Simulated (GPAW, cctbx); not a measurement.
## Co2Sn2Rh: deformation density and structure factors from DFT

Aim: compute the bonding part of the density of Co2Sn2Rh, find which reflections carry it, and see how it biases an ordinary refinement.

The cell comes from substitution in a known structure type and wasn't matched to any measured phase. All numbers below are calculated.

### 1. Relax the structure

The density hangs on the geometry, so cell and atoms are relaxed first, with the symmetry held. The cutoff is set higher than for the density because stress converges slowly with plane waves.

Settings: GPAW 26.7.0, PBE, 570 eV, 5×5×5 k-points, Fermi–Dirac width 0.1 eV, spin-polarised, BFGS to 0.03 eV/Å.

```text
cell
1.0
     0.000000000   -4.035000000    0.000000000
     4.035000000    0.000000000    0.000000000
    -2.017500000    2.017500000    5.013500000
Sn Rh Co
2 1 2
Direct
0.374700000 0.374700000 0.749400000
0.625300000 0.625300000 0.250600000
0.000000000 0.000000000 0.000000000
0.750000000 0.250000000 0.500000000
0.250000000 0.750000000 0.500000000
```

```console
$ OMP_NUM_THREADS=1 mpirun -n 4 gpaw python run.py > gpaw.log
```

```text
BFGS:    0      -29.200684        2.368245
BFGS:    1      -29.288321        2.125527
BFGS:    2      -29.562972        1.249134
BFGS:    3      -29.704602        0.606839
...
BFGS:   17      -31.268130        0.228739
BFGS:   18      -31.279723        0.035681
BFGS:   19      -31.280438        0.011620
cell  3.2666 3.2666 7.9940  101.79 101.79 90.00
volume 81.665 A^3, largest force 0.008 eV/A, largest stress 0.04 GPa
```

The cell moved far, while the k-mesh and basis were chosen for the start, so the final shape may be somewhat biased.

After 19 steps the volume has changed by 0.0 % and the energy by -2.080 eV; the largest stress left is 0.04 GPa. It took 21 min on 4 cores of Arm Neoverse V2 (shared host), peak memory 2.3 GiB.

Relaxed structure: I4/mmm (no. 139), a = 3.2666 Å, b = 3.2666 Å, c = 15.3060 Å, α = 90.00°, β = 90.00°, γ = 90.00°.

```csv
atom,mult.,x,y,z
Sn1,4,0,0,0.3897
Rh1,2,0,0,0
Co1,4,0,1/2,1/4
```

### 2. The all-electron density

X-rays see the whole electron density, so the PAW density is rebuilt with its core regions. Subtracting spherical free atoms from the same code cancels the cores and leaves the deformation density Δρ, the part due to bonding.

Settings: PBE, 450 eV, 7×7×7 k-points, Fermi–Dirac width 0.1 eV, spin-polarised; primitive cell of 5 atoms.

```console
$ OMP_NUM_THREADS=1 mpirun -n 4 gpaw python run.py > gpaw.log
```

```text
|iter:   1|       0s |  -36.284901 | +0.21 |       |  +4.0074|
|iter:   2|       8s |  -32.430181 | -0.98 | -0.75 |  +3.8369|
|iter:   3|      15s |  -31.447621 | -2.10 | -1.18 |  +3.8418|
...
|iter:  15|     105s |  -31.106140c| -6.72 | -3.92 |  +2.9562|
|iter:  16|     113s |  -31.106087c| -7.03 | -4.05c|  +2.9565|
|iter:  17|     120s |  -31.106095c| -7.56c| -4.27c|  +2.9560|
```

```text
gpts.py:43: UserWarning: Initial realspace grid (16,16,40) inconsistent with symmetries.
gpts.py:43: UserWarning: Initial realspace grid (16,16,40) inconsistent with symmetries.
gpts.py:43: UserWarning: Initial realspace grid (16,16,40) inconsistent with symmetries.
gpts.py:43: UserWarning: Initial realspace grid (16,16,40) inconsistent with symmetries.
gpts.py:70: UserWarning: Using symmetrized grid: (40,40,40).
gpts.py:70: UserWarning: Using symmetrized grid: (40,40,40).
gpts.py:70: UserWarning: Using symmetrized grid: (40,40,40).
gpts.py:70: UserWarning: Using symmetrized grid: (40,40,40).
grid (80, 80, 80)  electrons 199.000  moved by bonding 0.891 e
deformation density beyond 0.5 A of the nuclei: max 0.241, min -0.149 e/A^3
atom        x       y       z   Voronoi charge  moment
Sn1    0.3897  0.3897  0.7794      0.206      -0.00
Sn2    0.6103  0.6103  0.2206      0.206      -0.00
Rh3    0.0000  0.0000  0.0000     -0.137       0.07
Co4    0.7500  0.2500  0.5000     -0.138       1.44
Co5    0.2500  0.7500  0.5000     -0.138       1.44
mean inner potential of superposed free atoms 25.751 V
total magnetic moment 2.956 muB
```

Deformation density in a plane through the shortest contact of the Co atom at the origin, in 0.01 e/Å³ (clipped at ±99); x from -1.6 to 3.9 Å, y from 2.4 down to -2.4 Å:

```text
  7   5   7  19   .   .  12   6   6  12   .   .  19   7   5   7
  1   3   4  -1   .   .   0   4   4   0   .   .  -1   4   3   1
 -1   1   0  -1   7   3  -1   1   1  -1   3   7  -1   0   1  -1
  1   1   1   2   5   4   1   1   1   1   4   5   2   1   1   1
 -1   1   0   1   6   4   0   1   1   0   4   6   1   0   1  -1
  0   3   2  -4   .  -1  -2   3   3  -2  -1   .  -4   2   3   0
  8   6   7  23   .   .  14   7   7  14   .   .  23   7   6   8
  0   3   2  -4   .  -1  -2   3   3  -2  -1   .  -4   2   3   0
 -1   1   0   1   6   4   0   1   1   0   4   6   1   0   1  -1
  1   1   1   2   5   4   1   1   1   1   4   5   2   1   1   1
 -1   1   0  -1   7   3  -1   1   1  -1   3   7  -1   0   1  -1
  1   3   4  -1   .   .   0   4   4   0   .   .  -1   4   3   1
  7   5   7  19   .   .  12   6   6  12   .   .  19   7   5   7
```

Atoms in or within 0.15 Å of the plane: Co (2.3, -2.3), Co (0.0, 0.0), Co (2.3, 2.3), Co (0.0, -2.3), Co (2.3, 0.0), Co (0.0, 2.3) Å. Dots mark points within about 0.45 Å of a nucleus; large values next to them are atomic features.

Co gains most (-0.14 e) and Sn loses most (+0.21 e), which isn't the order of electronegativity: valence and coordination count too, and Voronoi cells cut space at the midplane whatever the atoms' sizes. Along the shortest contact from the Co atom at the map's origin, Co–Co at 2.31 Å, Δρ is +0.05 e/Å³ at the midpoint; the highest value on the line, +0.23, lies at the edge of the range, 0.5 Å from Co, and is an atomic rather than a bond feature: a modest build-up. At the midpoints of other shortest contacts it is +0.02 (Sn–Co, 2.69 Å), +0.03 (Sn–Rh, 2.86 Å), 0.00 (Sn–Sn, 3.27 Å) and +0.02 (Rh–Rh, 3.27 Å) e/Å³. Point values carry grid noise of about 0.01 e/Å³. The cell's moment is 2.96 μB; the largest inside an atomic sphere is 1.44 μB. The run needed 17 iterations, 2.4 min.

### 3. Structure factors

The Fourier components of Δρ, added to those of the free atoms, give the static X-ray structure factors; the Mott–Bethe relation turns them into the Fourier components V of the potential that fast electrons feel.

```text
static structure factors of the conventional cell: F in electrons, V (Mott-Bethe) in volts
   h  k  l      d  |F| table  |F| free   |F| DFT   change   |V| free  |V| DFT  change %
   0  0  2  7.6530    18.821    18.740    18.357   -0.383     0.033    0.663   1879.5
   0  0  4  3.8265     8.749     8.663     9.844    1.182     1.171    0.686    -41.5
   1  0  1  3.1947    54.782    54.923    54.743   -0.180     2.563    2.614      2.0
   1  0  3  2.7510   154.842   154.734   154.622   -0.112     6.918    6.942      0.3
   0  0  6  2.5510    97.695    97.501    97.858    0.358     4.714    4.649     -1.4
   1  1  0  2.3098   145.580   145.842   145.185   -0.657     5.414    5.512      1.8
   1  0  5  2.2337   217.071   216.936   216.356   -0.580     8.780    8.861      0.9
   1  1  2  2.2113   178.451   177.922   177.796   -0.127     7.800    7.817      0.2
   1  1  4  1.9775   150.009   149.561   149.739    0.178     6.028    6.008     -0.3
   0  0  8  1.9132   250.141   249.572   248.848   -0.724     9.883    9.957      0.8
   1  0  7  1.8171    43.937    43.904    43.705   -0.199     1.714    1.733      1.1
   1  1  6  1.7122    59.874    59.480    59.323   -0.157     2.732    2.745      0.5
   2  0  0  1.6333   268.715   268.237   268.216   -0.021     9.715    9.716      0.0
   2  0  2  1.5973    16.029    16.372    16.339   -0.033     0.171    0.173      1.4
```

The largest X-ray change is +1.18 e on 004, 13.6 % of |F|. For electrons V goes as (Z − F)/g², so a change of F counts against Z − F, which is small at low angle and wherever the atoms' terms cancel: |V| of 004 moves by -41.5 % (1.17 to 0.69 V) against +13.6 % in |F|. The last three rows change by 0.16 e or less, against 1.18 e at the top: the effect is concentrated at low angle. The tabulated Hartree–Fock atoms differ from the free DFT atoms by up to 0.57 e, so the choice of reference atom matters too.

### 4. How cheap can the run be?

Cutoff and k-mesh: one is changed at a time, to find what the result needs.

```
         run  ΔF 004 (e)  ΔF 008 (e)  ΔF 110 (e)  q(Co) (e)  moved (e)     time
450 eV 7×7×7      +1.182      -0.724      -0.657     -0.138      0.891  2.4 min
250 eV 7×7×7      +1.179      -0.712      -0.675     -0.135      1.016     63 s
350 eV 7×7×7      +1.167      -0.741      -0.644     -0.136      0.909  1.8 min
750 eV 7×7×7      +1.185      -0.720      -0.666     -0.137      0.891  7.7 min
450 eV 2×2×2      +1.016      -0.785      -0.626     -0.122      0.823     36 s
450 eV 4×4×4      +1.226      -0.719      -0.669     -0.142      0.864     57 s
```

Within 0.02 e of the base on all three: 250 eV 7×7×7, 350 eV 7×7×7 and 750 eV 7×7×7; the cheapest takes 0.43 of the base's time. The largest error, 0.166 e, comes with 450 eV 2×2×2. The moved charge is off by up to 14 % among these runs. Times are from shared hosts.

### 5. Refining ordinary atoms against data with bonding

Routine crystallography fits spherical atoms. To see the bias, intensities are simulated from tabulated atoms plus the DFT change ΔF, so that bonding alone can misfit (2770 reflections of the full sphere, merged to the counts below, to 0.5 Å, 1 % proportional noise plus counting noise, assumed isotropic U as listed, Δρ smeared by the mean U) and refined with cctbx over different ranges.

| range | data | R1 | GooF | U Sn1 (true 0.0073) | U Rh1 (true 0.0076) | U Co1 (true 0.0091) | largest shift (Å) | Δρ max, min (e/Å³) |
| --- | --- | --- | --- | --- | --- | --- | --- | --- |
| all data | 252 | 0.0034 | 0.98 | 0.0073 | 0.0076 | 0.0091 | 0.0000 | 0.44, -0.23 |
| low resolution, d > 0.84 | 64 | 0.0033 | 1.10 | 0.0073 | 0.0076 | 0.0092 | 0.0002 | 0.19, -0.11 |
| high order, d < 0.75 | 163 | 0.0036 | 0.92 | 0.0073 | 0.0076 | 0.0091 | 0.0000 | 0.31, -0.19 |
| occupancies free, d > 0.7 | 105 | 0.0032 | 1.07 | 0.0073 | 0.0076 | 0.0091 | 0.0000 | 0.32, -0.15 |

With all data GooF is 0.98, so at this noise the bonding hardly shows; the top residual peak lies 0.59 Å from Rh and 2.56 Å from Sn. No U is off by more than 3 s.u. at low resolution. With Sn1 held at 1 and the scale free, the other occupancies refine to Rh1 1.000(0.001) and Co1 1.001(0.002), within three s.u. of full.

### 6. Answer

Bonding moves 0.89 e in the primitive cell of Co2Sn2Rh and changes the structure factors of the conventional cell in the table above by at most 1.18 e (004, 13.6 %). The shortest bond, Co–Co, has Δρ = +0.05 e/Å³ at its midpoint. Within 0.02 e of the base on all three: 250 eV 7×7×7, 350 eV 7×7×7 and 750 eV 7×7×7; the cheapest takes 0.43 of the base's time. The largest error, 0.166 e, comes with 450 eV 2×2×2. The moved charge is off by up to 14 % among these runs. With all data GooF is 0.98, so at this noise the bonding hardly shows. Limits: static density, frozen cores, no spin–orbit coupling; a ferromagnetic start is the only order tried, and the real ground state may be antiferromagnetic or insulating.

[Outputs are excerpts: Python notices, other lines and further rows are left out; steps that failed or that the build refused (PBEsol, TPSS) are not shown.]

[Logs are printed without paths, hosts, clocks, repeated set-up lines and the standing remarks that a program may print on its own settings, such as how far it seeks lower states.]
